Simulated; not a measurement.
# Molecular dynamics of H-capped Ge nanowire along [112] with a Si core (78 atoms), part 2 of 3

Aim: follow H-capped Ge nanowire along [112] with a Si core (78 atoms) for a short time with forces from DFT, then look at structure and electrons in the last frame.

Kohn-Sham DFT, PBEsol, PAW (set soft_2), plane waves.

The cell: 9 Si, 27 Ge and 42 H. Only the Γ point is sampled, in a cell whose periodic width is 21 Å.

So far. Step 2 (Single point at the start): The r.m.s. force component of 0.41 eV/Å sets the starting point.

## 3. Dynamics started at 900 K

A Nosé–Hoover thermostat steers the temperature while disturbing the dynamics little. The time step is 0.5 fs, short enough for the stretching of bonds to hydrogen.

Input file input.yaml:

```yaml
crystal:
  lattice:
    - [16.49929, 0.0, 0.0]
    - [0.0, 17.14331, 0.0]
    - [0.0, 0.0, 20.78882]
  atoms:
    [... the 78 atom lines of step 2 ...]
kpoints:
  mp_grid: { grid: [1, 1, 1] }
hamiltonian:
  xc: pbesol
scf:
  occupations: { method: fermi_dirac, width: 0.078 }
output:
  forces: true
md:
  timestep: 0.5
  n_steps: 148
  ensemble: nvt_nose_hoover
  temperature: 900
  initial_velocities: maxwell_boltzmann
  seed: 7568
```

On the command line:

```bash
$ dft run input.yaml --threads 8 --pin off --max-ram 15872MiB --backend cpu --events-out ev --progress --plain --runs-dir out
```

Numbers of over 12 decimals in the logs are rounded to 6 here.

The log of the run:

```text
Warning: md: disabling space-group detection — thermal motion breaks the input geometry's symmetry, so no spatial operation reduces the k-mesh or symmetrises the density; time reversal is kept, so that k and −k are solved as one point where they differ and the mesh holds both, and exact exchange and, on two spinor components, a DFT+U term hold to it where the run has them: [...]
[...]
Crystal: 78 atoms, lattice volume = 5880.169 Å³
Basis set: ecut = 420 eV, 114891 PW (Γ), exchange–correlation on 240×240×288 points (8 copies of the dense FFT grid, shifted against one another)
Bands: 306, of which v1, the nominal top of the filled ones, is band 228 counted from 1 (227 counted from 0)
Symmetry: 1 space group operations
k-points: 1
[...]
SCF iter   1: F=—  HF=-121083.463467 eV  |F-HF|=—  |Δ(HF+E_count)|=         —  Δρ=2.16e-3  dr2=4.11e-1  ethr=1.77e-3  ⟨swp⟩=8.0  Hψ=1476  notcnv=0  defer=5
[...]
SCF iter   9: F=-121083.410670 eV  HF=-121083.410670 eV  |F-HF|=7.25e-8  |Δ(HF+E_count)|=   1.41e-6  Δρ=5.70e-7  dr2=3.57e-8  ethr=1.71e-11  ⟨swp⟩=4.0  Hψ=858  notcnv=0
SCF 1 converged in 9 iterations: F = -121083.410670 eV  dr2 = 3.57e-8
[...]
md step     0: t =     0.00 fs  T =   900.0 K  F+E_penalty+E_count = -121083.41067004 eV  E_kin = 8.957718 eV  conserved = -121074.45295211 eV  (9 SCF iters)
[... from here on, the SCF cycles and remarks between the steps are left out ...]
md step     1: t =     0.50 fs  T =   899.7 K  F+E_penalty+E_count = -121083.40749633 eV  E_kin = 8.954707 eV  conserved = -121074.45278900 eV  (8 SCF iters)
md step     2: t =     1.00 fs  T =   886.9 K  F+E_penalty+E_count = -121083.27948069 eV  E_kin = 8.827817 eV  conserved = -121074.45166441 eV  (8 SCF iters)
md step     3: t =     1.50 fs  T =   863.4 K  F+E_penalty+E_count = -121083.04333770 eV  E_kin = 8.593529 eV  conserved = -121074.44981790 eV  (8 SCF iters)
md step     4: t =     2.00 fs  T =   831.9 K  F+E_penalty+E_count = -121082.72740595 eV  E_kin = 8.279885 eV  conserved = -121074.44755528 eV  (8 SCF iters)
md step     5: t =     2.50 fs  T =   795.9 K  F+E_penalty+E_count = -121082.36680992 eV  E_kin = 7.921679 eV  conserved = -121074.44522029 eV  (4 SCF iters)
md step     6: t =     3.00 fs  T =   759.1 K  F+E_penalty+E_count = -121081.99792253 eV  E_kin = 7.554943 eV  conserved = -121074.44316557 eV  (3 SCF iters)
md step     7: t =     3.50 fs  T =   724.6 K  F+E_penalty+E_count = -121081.65283115 eV  E_kin = 7.211487 eV  conserved = -121074.44168022 eV  (3 SCF iters)
md step     8: t =     4.00 fs  T =   694.7 K  F+E_penalty+E_count = -121081.35491573 eV  E_kin = 6.914567 eV  conserved = -121074.44089753 eV  (3 SCF iters)
md step     9: t =     4.50 fs  T =   670.8 K  F+E_penalty+E_count = -121081.11667607 eV  E_kin = 6.676735 eV  conserved = -121074.44077204 eV  (3 SCF iters)
md step    10: t =     5.00 fs  T =   653.1 K  F+E_penalty+E_count = -121080.94025539 eV  E_kin = 6.500312 eV  conserved = -121074.44113039 eV  (8 SCF iters)
md step    11: t =     5.50 fs  T =   641.0 K  F+E_penalty+E_count = -121080.82000172 eV  E_kin = 6.379869 eV  conserved = -121074.44175765 eV  (4 SCF iters)
md step    12: t =     6.00 fs  T =   633.5 K  F+E_penalty+E_count = -121080.74566731 eV  E_kin = 6.305323 eV  conserved = -121074.44249032 eV  (4 SCF iters)
md step    13: t =     6.50 fs  T =   629.4 K  F+E_penalty+E_count = -121080.70496828 eV  E_kin = 6.264469 eV  conserved = -121074.44325514 eV  (3 SCF iters)
md step    14: t =     7.00 fs  T =   627.4 K  F+E_penalty+E_count = -121080.68491931 eV  E_kin = 6.244329 eV  conserved = -121074.44404825 eV  (3 SCF iters)
md step    15: t =     7.50 fs  T =   626.1 K  F+E_penalty+E_count = -121080.67210574 eV  E_kin = 6.231461 eV  conserved = -121074.44489609 eV  (3 SCF iters)
md step    16: t =     8.00 fs  T =   624.1 K  F+E_penalty+E_count = -121080.65247211 eV  E_kin = 6.211796 eV  conserved = -121074.44581452 eV  (3 SCF iters)
md step    17: t =     8.50 fs  T =   620.0 K  F+E_penalty+E_count = -121080.61128026 eV  E_kin = 6.170621 eV  conserved = -121074.44677653 eV  (3 SCF iters)
md step    18: t =     9.00 fs  T =   612.2 K  F+E_penalty+E_count = -121080.53374768 eV  E_kin = 6.093242 eV  conserved = -121074.44768736 eV  (3 SCF iters)
md step    19: t =     9.50 fs  T =   599.5 K  F+E_penalty+E_count = -121080.40663235 eV  E_kin = 5.966573 eV  conserved = -121074.44838510 eV  (3 SCF iters)
md step    20: t =    10.00 fs  T =   580.9 K  F+E_penalty+E_count = -121080.22072445 eV  E_kin = 5.781590 eV  conserved = -121074.44867247 eV  (8 SCF iters)
md step    21: t =    10.50 fs  T =   556.2 K  F+E_penalty+E_count = -121079.97385713 eV  E_kin = 5.536310 eV  conserved = -121074.44835539 eV  (4 SCF iters)
md step    22: t =    11.00 fs  T =   526.3 K  F+E_penalty+E_count = -121079.67370606 eV  E_kin = 5.238516 eV  conserved = -121074.44731078 eV  (4 SCF iters)
md step    23: t =    11.50 fs  T =   493.0 K  F+E_penalty+E_count = -121079.33941258 eV  E_kin = 4.907317 eV  conserved = -121074.44555691 eV  (4 SCF iters)
[...]
md step   141: t =    70.50 fs  T =   497.8 K  F+E_penalty+E_count = -121078.45142070 eV  E_kin = 4.954672 eV  conserved = -121074.43998615 eV  (4 SCF iters)
md step   142: t =    71.00 fs  T =   479.9 K  F+E_penalty+E_count = -121078.26404045 eV  E_kin = 4.776884 eV  conserved = -121074.43942262 eV  (4 SCF iters)
md step   143: t =    71.50 fs  T =   468.8 K  F+E_penalty+E_count = -121078.14405306 eV  E_kin = 4.665583 eV  conserved = -121074.43949534 eV  (4 SCF iters)
md step   144: t =    72.00 fs  T =   464.2 K  F+E_penalty+E_count = -121078.09007538 eV  E_kin = 4.619723 eV  conserved = -121074.43999063 eV  (3 SCF iters)
md step   145: t =    72.50 fs  T =   465.3 K  F+E_penalty+E_count = -121078.09395463 eV  E_kin = 4.631488 eV  conserved = -121074.44068519 eV  (3 SCF iters)
md step   146: t =    73.00 fs  T =   471.2 K  F+E_penalty+E_count = -121078.14410283 eV  E_kin = 4.689533 eV  conserved = -121074.44143235 eV  (3 SCF iters)
md step   147: t =    73.50 fs  T =   480.4 K  F+E_penalty+E_count = -121078.22787740 eV  E_kin = 4.781348 eV  conserved = -121074.44216871 eV  (4 SCF iters)
md step   148: t =    74.00 fs  T =   491.8 K  F+E_penalty+E_count = -121078.33277927 eV  E_kin = 4.894500 eV  conserved = -121074.44287694 eV  (8 SCF iters)
SCF converged after 8 iterations
Free energy (F): -121078.332779 eV
[...]
Internal energy: -121078.332777 eV  (E = F + TS)
E sigma→0 (E₀):  -121078.332778 eV
Entropy (-TS):   -0.000003 eV (-0.000 meV/atom)
Fermi energy:    -2.414854 eV
[...]
--- Forces (eV/Å), atoms counted from 1 ---
  atom   1  Si     0.81406827    -0.15671383     0.39174955
  atom   2  Ge    -1.09131899     0.31019278     0.37223431
  atom   3  Ge    -1.69674797     0.49943519     0.26670269
  atom   4  Ge    -0.46133523     0.00035186     1.28388660
  atom   5  Ge     0.32933711     1.45922396    -1.53096728
  atom   6  Ge    -0.66845642    -1.03467660    -0.62923694
  atom   7  Si     0.52146343    -1.26329803    -0.02377457
  atom   8  Si    -0.07429376     1.08289876    -1.14017730
  atom   9  Si     0.62225664     0.17450794     1.12387419
  atom  10  Ge     0.16565702     0.32303794    -1.04648609
  atom  11  Ge     0.34660635     0.00642739     0.54891604
  atom  12  Ge    -2.52933439    -0.25256775    -0.13012173
  atom  13  Ge    -1.04827197    -0.46063471     0.24667992
  atom  14  Ge    -1.41839958     0.00997675    -0.08315028
[...]
atom  77  H      0.32040474    -0.08706624     0.58999745
  atom  78  H      0.04520129     0.21655366    -0.22626129
  max |Σ_I F_I| component: 1.87e-5 eV/Å
--- MD trajectory: 148 steps, t = 0.0 → 74.0 fs ---
  final state: T = 491.8 K   F+E_penalty+E_count = -121078.33277927 eV   E_kin = 4.894500 eV
  conserved energy: peak-to-peak 1.514e-2 eV (1.941e-4 eV/atom) over 74.0 fs
```

Elapsed: 22 min, on 8 threads of Arm Neoverse V2, shared host; peak memory 5.9 GiB; 2.8 h of CPU time.

The program notes that it switched symmetry off.

The trajectory, sampled:

```
time (fs)  T (K)  potential (meV/atom)  conserved (meV/atom)
      0.0    900                   0.0                  0.00
      5.0    653                  31.7                  0.15
     10.0    581                  40.9                  0.05
     15.0    425                  61.0                  0.13
     19.5    460                  56.9                  0.13
     24.5    520                  49.7                  0.10
     29.5    515                  51.1                  0.14
     34.5    608                  40.0                  0.04
     39.5    504                  54.3                  0.13
     44.5    525                  52.7                  0.09
     49.5    552                  50.3                  0.07
     54.5    535                  54.0                  0.16
     59.0    666                  38.5                  0.08
     64.0    622                  45.8                  0.14
     69.0    577                  53.0                  0.10
     74.0    492                  65.1                  0.13
```

Mean square displacement from the first frame to the last: Si 0.061 Å², Ge 0.073 Å², H 0.34 Å².

Table of mean square displacement by time lag:

```
time lag (fs)  Ge (Å²)   H (Å²)  Si (Å²)
          0.5   7.1e-6   3.3e-4   1.3e-5
          2.0   1.1e-4  0.00519   2.0e-4
          3.5   3.4e-4   0.0153   6.1e-4
          5.0   6.8e-4   0.0294  0.00123
          6.5  0.00112   0.0463  0.00202
          8.0  0.00166   0.0646  0.00299
          9.5  0.00228   0.0834  0.00411
         11.0  0.00298    0.102  0.00537
         12.5  0.00376    0.121  0.00676
         14.0  0.00462    0.141  0.00826
         15.5  0.00556    0.162  0.00989
         17.0  0.00657    0.184   0.0116
         18.5  0.00765    0.208   0.0134
         20.0  0.00880    0.232   0.0153
         21.5  0.01000    0.256   0.0172
         23.0   0.0112    0.278   0.0192
         24.5   0.0125    0.297   0.0212
         26.0   0.0139    0.312   0.0231
         27.5   0.0152    0.323   0.0251
         29.0   0.0166    0.331   0.0270
         30.5   0.0181    0.335   0.0289
         32.0   0.0196    0.339   0.0308
         33.5   0.0211    0.341   0.0327
         35.0   0.0227    0.343   0.0345
         37.0   0.0249    0.346   0.0370
```

The drift taken off is the plain mean over atoms, not the centre of mass, so with hydrogen in the cell the heavy atoms' values at short lags are too large.

Over the second half of 74 fs the temperature averages 561 K with swings of 64 K r.m.s. The conserved energy stays within 0.19 meV/atom, peak to peak. From first frame to last H has the largest mean square displacement, 0.34 Å² at the end; the farthest move is 1.11 Å. The mean temperature of 561 K lies well off the 900 K of the input, so the thermostat hasn't yet brought the run to equilibrium. The run spans 0.07 ps, too short for its means to be equilibrium values.

## 4. Structure statistics late in the run

The g(r) is a mean over the second half; what follows it is taken at the last frame.

Bonds before and after, by the cutoffs listed below:

```
 pair  bonds before  bonds after  mean before (Å)  mean after (Å)  spread before (Å)  spread after (Å)
 H-Ge            39           39            1.532           1.595              0.026             0.052
 H-Si             3            3            1.504           1.544              0.018             0.027
Ge-Ge            24           24            2.448           2.454              0.030             0.051
Ge-Si            21           21            2.452           2.355              0.030             0.076
Si-Si             6            6            2.447           2.377              0.009             0.075
```

Mean of 14 frames; normalised to the volume that the atoms fill. g(r), total and by pair (bins of 0.2 Å):

```
r (Å)  total   H-H  H-Ge  H-Si  Ge-Ge  Ge-Si  Si-Si
 1.40   0.72  0.00  1.67  0.82   0.00   0.00   0.00
 1.60   3.22  0.00  8.11  1.58   0.00   0.00   0.00
 1.80   0.05  0.00  0.15  0.00   0.00   0.00   0.00
 2.00   0.00  0.00  0.00  0.00   0.00   0.00   0.00
 2.20   0.22  0.17  0.00  0.00   0.03   1.47   3.35
 2.40   1.72  0.65  0.00  0.00   5.76   8.04  15.15
 2.60   0.54  0.78  0.00  0.00   1.90   1.05   0.00
 2.80   0.17  0.37  0.13  0.10   0.00   0.08   0.00
 3.00   0.41  0.18  0.61  1.01   0.00   0.00   0.00
 3.20   0.99  0.42  1.36  2.91   0.00   0.00   0.00
 3.40   1.06  1.04  1.35  1.92   0.13   0.00   0.00
 3.60   0.76  1.28  0.61  0.51   0.33   0.78   0.00
 3.80   1.10  1.11  0.54  0.46   1.25   4.29   2.27
 4.00   1.27  0.76  0.77  0.96   2.77   3.76   1.19
 4.20   0.95  0.62  1.08  0.93   0.80   2.00   0.00
 4.40   0.75  0.38  0.84  1.09   0.78   1.20   0.00
 4.60   0.79  0.32  0.55  0.83   1.60   2.34   1.11
 4.80   0.49  0.26  0.36  0.30   1.24   1.00   0.97
 5.00   0.37  0.22  0.48  0.79   0.02   0.24   0.26
 5.20   0.60  0.20  0.75  1.95   0.15   0.00   0.22
 5.40   0.51  0.32  0.61  1.18   0.30   0.06   0.42
 5.60   0.42  0.42  0.28  0.37   1.01   0.17   1.00
 5.80   0.36  0.36  0.38  0.42   0.29   0.27   0.08
 6.00   0.50  0.34  0.64  0.50   0.46   0.60   0.00
 6.20   0.47  0.31  0.58  0.29   0.64   0.68   0.00
 6.40   0.43  0.45  0.61  0.22   0.27   0.14   0.00
 6.60   0.48  0.45  0.75  0.22   0.16   0.18   0.36
 6.80   0.52  0.43  0.56  0.44   0.74   0.32   1.15
```

Bonds by pair of elements; cutoffs follow the first minimum of g(r), held within bounds set by covalent radii, and pairs that aren't listed don't count as bonded:

```
pair A-B  cutoff (Å)  bonds  mean length (Å)  spread (Å)  shortest (Å)  B about A  A about B
    H-Ge        1.89     39             1.59       0.052          1.50      0.929       1.44
    H-Si        1.78      3             1.54       0.027          1.51      0.071      0.333
   Ge-Ge        2.98     24             2.45       0.051          2.34       1.78       1.78
   Ge-Si        3.02     21             2.35       0.076          2.24      0.778       2.33
   Si-Si        2.88      6             2.38       0.075          2.27       1.33       1.33
```

How many atoms have how many bonded neighbours:

```
element  mean   1   4
     Ge     4   0  27
      H     1  42   0
     Si     4   0   9
```

Bond angles, per cent of each kind in bins of 5°:

```
angle (°)  Ge-Ge-H  H-Ge-Si  Ge-Ge-Si  Ge-Ge-Ge  Ge-Si-Si
    85–90      6.7      0.0       0.0       0.0       0.0
    90–95      3.3      3.0       0.0       3.7       0.0
   95–100     10.0      0.0      10.0       0.0       3.7
  100–105     10.0     21.2      20.0      11.1      18.5
  105–110     21.7     33.3      26.7      44.4      33.3
  110–115     18.3     15.2      20.0      29.6      11.1
  115–120     16.7     15.2      16.7      11.1      11.1
  120–125     13.3      0.0       3.3       0.0      18.5
  125–130      0.0     12.1       3.3       0.0       3.7
```

Bond angles (no mean is given where the spread exceeds 20°):

```
   angle  count  mean (°)  spread (°)
 Ge-Ge-H     60       108         9.9
 H-Ge-Si     33       110         7.8
Ge-Ge-Si     30       110           7
Ge-Ge-Ge     27       109         4.8
Ge-Si-Si     27       111         7.2
```

By these cutoffs all Ge atoms have 4, all H atoms have 1 and all Si atoms have 4 bonded neighbours. The Ge-Ge-H angle averages 108° with a spread of 10°.

(Continued in part 3 of 3.)

[Logs are printed without paths, hosts, clocks, repeated set-up lines and the standing remarks that a program may print on its own settings, such as how far it seeks lower states.]

[Hosts, paths, dates, database ids (printed as entryN), source tags and the programs' standing remarks are cut or masked in the printed files.]
